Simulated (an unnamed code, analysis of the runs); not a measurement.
# Scatterers in a linear Ti chain, part 6 of 7

Which defect blocks the current most, and in which spin?

unnamed code; DFT PBE, plane waves, PAW; relaxation of a chain's period (the session's first sound run).

So far, conductance of the junction (G₀): step 4 (the open system, 12 atoms, defect one atom moved sideways, not relaxed) 1.88; step 7 (the open system, 13 atoms, defect H placed at the side, bridge site) 0.608.

### 10. Transmission, 12 atoms, defect one Ti replaced by Rh

This step: DFT PBE, plane waves, PAW; transmission of a junction in a chain (unnamed code).

The transmission is computed for this geometry in the same way.

File input.yaml:

```yaml
crystal:
  lattice:
    - [7.5, 0.0, 0.0]
    - [0.0, 7.5, 0.0]
    - [0.0, 0.0, 31.2448978395]
  atoms:
    - { symbol: Ti, position: [0.5, 0.5, 0.0], spin: 1.94 }
    - { symbol: Ti, position: [0.5, 0.5, 0.084197474], spin: 1.94 }
    - { symbol: Ti, position: [0.5, 0.5, 0.168394949], spin: 1.94 }
    - { symbol: Ti, position: [0.5, 0.5, 0.252592423], spin: 1.94 }
    - { symbol: Ti, position: [0.5, 0.5, 0.3505881917], spin: 1.81 }
    - { symbol: Ti, position: [0.5, 0.5, 0.4280164912], spin: 1.32 }
    - { symbol: Rh, position: [0.5, 0.5, 0.5], spin: -0.12 }
    - { symbol: Ti, position: [0.5, 0.5, 0.5719835088], spin: 1.32 }
    - { symbol: Ti, position: [0.5, 0.5, 0.6494118083], spin: 1.81 }
    - { symbol: Ti, position: [0.5, 0.5, 0.747407577], spin: 1.94 }
    - { symbol: Ti, position: [0.5, 0.5, 0.831605051], spin: 1.94 }
    - { symbol: Ti, position: [0.5, 0.5, 0.915802526], spin: 1.94 }
magnetization:
  spin_polarized: true
kpoints:
  mp_grid: { grid: [1, 1, 4] }
scf:
  occupations: { method: fermi_dirac, width: 0.05 }
hamiltonian:
  xc: pbe
output:
  transmission:
    e_range: [-2, 2]
    de: 0.035
    kmesh: [1, 1]
    reduced_basis: true
    leads: [[11, 0]]
  dos: { projected: true, e_range: [-4, 3] }
  write_potential: true
  write_density: true
  volumetric_format: npy
```

The run is started by

```console
dft run input.yaml --threads 4 --pin off --max-ram 8192MiB --backend cpu --events-out ev --progress --plain --runs-dir out
```

Numbers of over 12 decimals in the logs are rounded to 6 here.

What it wrote:

```text
[...]
Crystal: 12 atoms, lattice volume = 1757.526 Å³
Basis set: ecut = 420 eV, 34401 PW (Γ)
Bands: 102, of which v1, the nominal top of the filled ones, is band 75 counted from 1 (74 counted from 0)
Symmetry: 16 space group operations
[...]
k-points: 3 of 4
[...]
Starting moments: Σ|m| = 19.96 μB on 12 of 12 sites
[...]
SCF iter   1: F=—  HF=-33851.387324 eV  |F-HF|=—  |Δ(HF+E_count)|=         —  Δρ=1.57e-2 (↑1.57e-2 ↓1.08e-2)  dr2=2.25e1  dr2_m=8.79e-1  M=24.005 μB ∫|m|=24.223 μB  β_m=0.30  ethr=3.10e-3  ⟨swp⟩=8.0  Hψ=2374  notcnv=0
[...]
SCF iter  19: F=-33857.772870 eV  HF=-33857.772870 eV  |F-HF|=2.73e-8  |Δ(HF+E_count)|=   2.22e-6  Δρ=7.78e-7 (↑7.78e-7 ↓3.59e-7)  dr2=3.33e-8  dr2_m=2.39e-9  M=26.740 μB ∫|m|=27.173 μB  ethr=2.68e-11  ⟨swp⟩=14.2  Hψ=3177  notcnv=0
SCF 1 converged in 19 iterations: F = -33857.772870 eV  dr2 = 3.33e-8
[...]
transmission: 80 of 480 steps passed
transmission: 120 of 480 steps passed
[...]
transmission: 480 of 480 steps passed
[...]
SCF iter   8: F=—  HF=-33857.943750 eV  |F-HF|=—  |Δ(HF+E_count)|=   7.54e-7  Δρ=1.30e-5 (↑1.30e-5 ↓1.02e-6)  dr2=1.01e-5  dr2_m=6.40e-7  M=31.101 μB ∫|m|=31.414 μB  ethr=1.75e-8  ⟨swp⟩=1.3  Hψ=1346  notcnv=0
this SCF's setup event announced max_iter 8: a cap that the engine derives, which gives way to 181 iterations because this look along open shells stands lower than the state that it set out from. From here on the SCF can send more iterations than it announced.
SCF iter   9: F=—  HF=-33857.943750 eV  |F-HF|=—  |Δ(HF+E_count)|=   1.08e-7  Δρ=1.36e-5 (↑1.36e-5 ↓7.02e-7)  dr2=9.84e-6  dr2_m=7.02e-7  M=31.101 μB ∫|m|=31.414 μB  ethr=7.72e-9  ⟨swp⟩=1.2  Hψ=1347  notcnv=0
[...]
SCF iter  14: F=-33857.943750 eV  HF=-33857.943750 eV  |F-HF|=8.99e-9  |Δ(HF+E_count)|=  1.09e-10  Δρ=3.83e-7 (↑3.83e-7 ↓2.37e-8)  dr2=9.44e-9  dr2_m=5.46e-10  M=31.101 μB ∫|m|=31.414 μB  ethr=4.25e-12  ⟨swp⟩=1.8  Hψ=1381  notcnv=0
SCF 2 converged in 14 iterations: F = -33857.943750 eV  dr2 = 9.44e-9
[...]
SCF iter   2: F=-33857.943750 eV  HF=-33857.943750 eV  |F-HF|=6.03e-9  |Δ(HF+E_count)|=  2.76e-10  Δρ=2.36e-7 (↑2.36e-7 ↓6.53e-8)  dr2=6.27e-9  dr2_m=1.31e-10  M=31.101 μB ∫|m|=31.414 μB  ethr=7.19e-12  ⟨swp⟩=2.0  Hψ=699  notcnv=0
SCF 3 converged in 2 iterations: F = -33857.943750 eV  dr2 = 6.27e-9
transmission: 80 of 480 steps passed
transmission: 120 of 480 steps passed
[...]
transmission: 480 of 480 steps passed
[...]
SCF converged after 2 iterations
Magnetization: 31.1007 μB (90.0503 up, 58.9497 down)
Absolute magnetization: 31.4138 μB (∫|ρ↑−ρ↓|, with the PAW one-centre terms)
[...]
Per-site moments (μB) at R_I (Å): [(1.939334, 1.085181), (1.937468, 1.085181), (1.920565, 1.085181), (1.930754, 1.085181), (1.812332, 0.997936), (1.317334, 0.927761), (-0.120112, 0.927761), (1.317334, 0.927761), (1.812332, 0.997936), (1.930754, 1.085181), (1.920565, 1.085181), (1.937468, 1.085181)]
Free energy (F): -33857.943750 eV
[...]
Internal energy: -33857.765899 eV  (E = F + TS)
E sigma→0 (E₀):  -33857.854824 eV
Entropy (-TS):   -0.177851 eV (-14.821 meV/atom)
Fermi energy:    -1.317445 eV
[...]
--- Band table (eV; the first three rows and the last of 6) ---
  k-point 0 ↑: bands = [... 71 lower, -2.0719, -2.0719, -1.9222, -1.8189, -1.8189, -1.7196, -1.6898, -1.6621, ... 23 higher]
  k-point 1 ↑: bands = [... 71 lower, -2.1115, -2.1115, -1.8734, -1.7933, -1.7933, -1.7213, -1.6850, -1.6730, ... 23 higher]
  k-point 2 ↑: bands = [... 71 lower, -2.1778, -1.9397, -1.9267, -1.7962, -1.7697, -1.7697, -1.7311, -1.7228, ... 23 higher]
  k-point 2 ↓: bands = [... 71 lower, -0.4716, -0.3853, -0.3853, -0.2757, -0.2282, -0.0174, 0.0046, 0.0178, ... 23 higher]
--- Transmission ---
  basis      : 497 plane waves across, 40 finite elements along
  points     : 1, standing for a mesh of 1 x 1
[...]
filled         : 88.6 meV under the level at which it is neutral
    channels       : 6.000000e0 up, 1.000000e0 down
[...]
junction   : crystal 0 to crystal 0, 0.62 to 29.23 Å
    transmission   : 1.130434e0 up, 7.155097e-1 down
[...]
conductance    : 1.2808e14 S/m² at 300 K (1.2856e14 on every other energy)
[...]
resistance     : 3.6306e-3 Ω µm² beyond half of each lead's own
```

Wall time 7.2 min (4 threads of Intel Xeon Platinum 8488C (Sapphire Rapids), shared host); peak memory 4.4 GiB; 27 min of CPU time.

This step gave:

```
energy at zero smearing                                       : -33857.8548 eV
total moment                                                  : 31.10 μB
absolute moment                                               : 31.41 μB
transmission at the energy nearest the Fermi level, spin up   : 1.130
transmission at the energy nearest the Fermi level, spin down : 0.7155
step of the lead's Hamiltonian                                : 74.7 meV
conductance of the junction                                   : 0.9298 G₀
```

Table of transmission by energy, zero at the Fermi level:

| energy (eV) | spin up | spin down |
| --- | --- | --- |
| -2.000 | 0.494 | 0 |
| -1.895 | 0.132 | 0 |
| -1.790 | 0.00156 | 0.00659 |
| -1.685 | 0.0357 | 0.0318 |
| -1.615 | 0.0904 | 0.0455 |
| -1.510 | 0.189 | 0.0246 |
| -1.405 | 0.462 | 0.00298 |
| -1.370 | 1.46 | 0.0244 |
| -1.300 | 0.746 | 0.160 |
| -1.195 | 0.675 | 0.652 |
| -1.090 | 0.882 | 0.997 |
| -0.985 | 1.83 | 0.893 |
| -0.915 | 2.53 | 0.776 |
| -0.845 | 3.16 | 0.681 |
| -0.810 | 2.56 | 0.644 |
| -0.705 | 1.47 | 0.565 |
| -0.600 | 1.34 | 0.524 |
| -0.495 | 1.53 | 0.510 |
| -0.390 | 2.00 | 0.517 |
| -0.285 | 1.79 | 0.544 |
| -0.215 | 1.27 | 0.573 |
| -0.110 | 1.14 | 0.634 |
| -0.005 | 1.13 | 0.716 |
| 0.100 | 1.15 | 0.811 |
| 0.205 | 1.22 | 0.906 |
| 0.310 | 1.37 | 0.977 |
| 0.415 | 1.74 | 1.11 |
| 0.485 | 2.24 | 1.34 |
| 0.590 | 3.94 | 1.75 |
| 0.695 | 2.88 | 2.06 |
| 0.800 | 2.37 | 3.57 |
| 0.905 | 0.927 | 2.58 |
| 1.010 | 0.865 | 1.86 |
| 1.115 | 0.852 | 1.53 |
| 1.185 | 0.821 | 1.47 |
| 1.290 | 0.114 | 1.53 |
| 1.395 | 0.898 | 2.48 |
| 1.500 | 0.999 | 2.19 |
| 1.605 | 0.965 | 2.57 |
| 1.710 | 0.820 | 2.78 |
| 1.815 | 2.35 | 2.87 |
| 1.885 | 1.21 | 2.91 |

Table of open channels of the lead by energy, zero at the Fermi level:

| energy (eV) | spin up | spin down |
| --- | --- | --- |
| -2.000 | 1 | 0 |
| -1.895 | 1 | 0 |
| -1.790 | 1 | 1 |
| -1.685 | 1 | 1 |
| -1.615 | 1 | 1 |
| -1.510 | 1 | 1 |
| -1.405 | 3 | 1 |
| -1.300 | 3 | 1 |
| -1.195 | 3 | 1 |
| -1.090 | 4 | 1 |
| -0.985 | 4 | 1 |
| -0.915 | 4 | 1 |
| -0.810 | 4 | 1 |
| -0.705 | 4 | 1 |
| -0.600 | 4 | 1 |
| -0.495 | 5 | 1 |
| -0.390 | 5 | 1 |
| -0.285 | 5 | 1 |
| -0.215 | 5 | 1 |
| -0.110 | 5 | 1 |
| -0.005 | 6 | 1 |
| 0.100 | 6 | 1 |
| 0.205 | 6 | 1 |
| 0.310 | 6 | 2 |
| 0.415 | 5 | 4 |
| 0.485 | 5 | 4 |
| 0.590 | 5 | 4 |
| 0.695 | 5 | 4 |
| 0.800 | 5 | 4 |
| 0.905 | 3 | 4 |
| 1.010 | 2 | 4 |
| 1.115 | 1 | 4 |
| 1.185 | 1 | 5 |
| 1.290 | 1 | 5 |
| 1.395 | 1 | 5 |
| 1.500 | 1 | 5 |
| 1.605 | 1 | 5 |
| 1.710 | 1 | 6 |
| 1.815 | 3 | 6 |
| 1.885 | 3 | 6 |

Projected DOS an atom over height of the atomic layer and energy from the Fermi level. Layers: Ti Ti Ti Ti Ti Ti Rh Ti Ti Ti Ti Ti (hydrogen named only where alone); broadened by a Gaussian of 0.15 eV, since few k-points sample the long cell.

Ten even steps from '_' (0.0 states/eV) to '@' (9.5 states/eV), each cell a mean:
```
::::::--::--__--::--::::
............__..........
........::..__..::......
::::==::--::__::--::==::
------::::--__--::::----
......::....__....::....
--::::::::..__..::::::::
::--::--::..__..::--::--
......::..__..__..::....
....::..::..++..::..::..
....::....::@@::....::..
..::........--........::
....__________________..
________________________
________________________
____________::__________
____________++__________
____________==__________
____________::__________
____________..__________
________________________
____________..__________
```
Columns: height of the atomic layer (Å) from 0 to 28.6 (not evenly spaced); rows upwards: energy from the Fermi level (eV) from -3.98 to 1.47.

The conductance is 0.930 G₀, with 6 spin-up and 1 spin-down channels open in the lead. The lead's Hamiltonian steps by 74.7 meV, which the program calls too much for a lead. The largest term of the program's error estimate is 7 %.

### 11. Landauer integrals, 12 atoms

This step: Landauer integrals over the computed T(E), interpolated linearly between its energies (analysis of the runs above).

This step gave:

* conductance at 300 K, interpolated from T(E): 0.9281 G₀
* thermopower at 300 K: -3.534 μV/K
* Lorenz number over L0: 1.009
* spin polarisation of the transmission: 22.21 %

T(E) held rigid; rough near sharp steps of T(E). The conductance at 300 K by shift of the leads' level:

| shift of the leads' level (eV) | conductance at 300 K (G₀) |
| --- | --- |
| -1.65 | 0.0511 |
| -1.55 | 0.0949 |
| -1.45 | 0.198 |
| -1.40 | 0.390 |
| -1.30 | 0.557 |
| -1.20 | 0.657 |
| -1.10 | 0.919 |
| -1.05 | 1.06 |
| -0.95 | 1.53 |
| -0.85 | 1.72 |
| -0.75 | 1.23 |
| -0.65 | 0.972 |
| -0.60 | 0.949 |
| -0.50 | 1.03 |
| -0.40 | 1.19 |
| -0.30 | 1.13 |
| -0.20 | 0.968 |
| -0.15 | 0.907 |
| -0.05 | 0.909 |
| 0.05 | 0.954 |
| 0.15 | 1.02 |
| 0.20 | 1.06 |
| 0.30 | 1.17 |
| 0.40 | 1.41 |
| 0.50 | 2.02 |
| 0.60 | 2.65 |
| 0.65 | 2.58 |
| 0.75 | 2.69 |
| 0.85 | 2.52 |
| 0.95 | 1.63 |
| 1.05 | 1.29 |
| 1.10 | 1.22 |
| 1.20 | 1.11 |
| 1.30 | 1.06 |
| 1.40 | 1.65 |
| 1.45 | 1.70 |
| 1.55 | 1.69 |
| 1.65 | 1.79 |

T(E) held rigid; rough near sharp steps of T(E). Thermopower at 300 K against shift of the leads' level:

| shift of the leads' level (eV) | thermopower at 300 K (μV/K) |
| --- | --- |
| -1.6 | -44.4 |
| -1.4 | -77.1 |
| -1.2 | -26.9 |
| -1.0 | -27.6 |
| -0.8 | 25.1 |
| -0.6 | 0.360 |
| -0.4 | -1.91 |
| -0.2 | 13.7 |
| 0.0 | -3.53 |
| 0.2 | -6.18 |
| 0.4 | -19.9 |
| 0.6 | -2.48 |
| 0.8 | 4.19 |
| 1.0 | 17.3 |
| 1.2 | 8.06 |
| 1.4 | -14.4 |
| 1.6 | -4.04 |

The two levels move by half the bias each and T(E) is held rigid. Current from the zero-bias T(E) against bias:

| bias (V) | current from the zero-bias T(E) (μA) |
| --- | --- |
| 0.000 | 0 |
| 0.100 | 7.20 |
| 0.200 | 14.4 |
| 0.300 | 21.8 |
| 0.400 | 29.4 |
| 0.500 | 37.6 |
| 0.600 | 46.3 |
| 0.700 | 55.5 |
| 0.800 | 65.2 |
| 0.900 | 75.6 |
| 1.000 | 86.8 |
| 1.100 | 99.4 |
| 1.200 | 113 |
| 1.300 | 127 |
| 1.400 | 141 |
| 1.500 | 155 |
| 1.600 | 171 |
| 1.700 | 188 |
| 1.800 | 203 |
| 1.900 | 217 |
| 2.000 | 228 |

The thermopower is -3.53 μV/K. The Lorenz ratio is 1.01, where the Wiedemann-Franz law gives 1. Moving the level by up to 0.1 eV either way gives -4.9 to -0.12 μV/K.

(Continued in part 7 of 7.)

[Logs are printed without paths, hosts, clocks, repeated set-up lines and the standing remarks that a program may print on its own settings, such as how far it seeks lower states.]

[Hosts, paths, dates, database ids (printed as entryN), source tags and the programs' standing remarks are cut or masked in the printed files.]
